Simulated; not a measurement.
**AlAs: polytypes and their gaps**

Polytypes differ only in how the bilayers stack. How do gap and energy follow the share h of hexagonal layers?

Calculated with an electronic-structure code, PBEsol, PAW files of the set soft_1, cutoff 600 eV, Fermi–Dirac smearing 0.02 eV, k-mesh 10×10×10, no spin polarisation, no spin-orbit coupling in one row; meshes follow the cell at fixed spacing.

| polytype | h | atoms | space group | in-plane a (Å) | gap (eV) | lowest empty level | energy above the first row (meV a formula unit) |
| --- | --- | --- | --- | --- | --- | --- | --- |
| 3C | 0 | 2 | F-43m | 4.0125 | 1.344 | off Γ, indirect | 0.0 |
| 8H | 0.25 | 16 | P6_3mc | 4.0105 | 1.479 | off Γ, indirect | 1.4 |
| 6H | 0.3333 | 12 | P6_3mc | 4.0097 | 1.547 | off Γ, indirect | 1.9 |
| 4H | 0.5 | 8 | P6_3mc | 4.0080 | 1.550 | off Γ, indirect | 3.3 |
| 9R | 0.6667 | 6 | R3m | 4.0064 | 1.539 | off Γ, indirect | 5.2 |
| 2H | 1 | 4 | P6_3mc | 4.0034 | 1.637 | off Γ, indirect | 9.1 |

**Question.** Estimate the gap at h = 0.4, a row left out above.

The gap is fitted as a line in h, over h = 0, 0.25, 0.3333 and 0.5. Rows of larger h or with the lowest empty level of another kind are set aside; among the rest its place may still shift.

A straight line through the 4 rows: the means are 0.2708 for h and 1.48 for the gap, Σ(Δx)² = 0.1302 and ΣΔxΔy = 0.05708, so the slope is 0.05708/0.1302 = 0.4384 and the intercept 1.48 − (0.4384)(0.2708) = 1.3613.

The line gives 1.537 eV. The run itself gives 1.490 eV, so the estimate misses by 0.047 eV; the fitted rows themselves lie up to 0.040 eV off the law.

With the withheld row included, the lowest energy is at h = 0, and all rows lie within 9.1 meV a formula unit; the meshes differ from cell to cell, so differences of a meV or two aren't resolved. Semilocal functionals give gaps that are too small, and the error differs from valley to valley, so the order of close valleys can be wrong too. Spin-orbit coupling, left out here, splits the valence top by 0.1 eV or more with such elements and lowers the gap.

Measured cost of this study's runs, whether or not they are used above (cell relaxation and bands, PBEsol, AlAs, cutoff 600 eV), on shared hosts:

| atoms | k-mesh | hardware | wall time |
| --- | --- | --- | --- |
| 2 | 10×10×10 | 4 threads of Arm Neoverse N1 | 12 s |
| 16 | 10×10×2 | 4 threads of Arm Neoverse N1 | 6.4 min |
| 12 | 10×10×2 | 4 threads of Arm Neoverse V1 | 1.9 min |
| 10 | 10×10×10 | 4 threads of Arm Neoverse V1 | 5.1 min |
| 8 | 10×10×3 | 4 threads of Arm Neoverse V2 | 40 s |
| 6 | 10×10×10 | 4 threads of Arm Neoverse N1 | 3.2 min |
| 4 | 10×10×5 | 4 threads of Arm Neoverse V2 | 17 s |
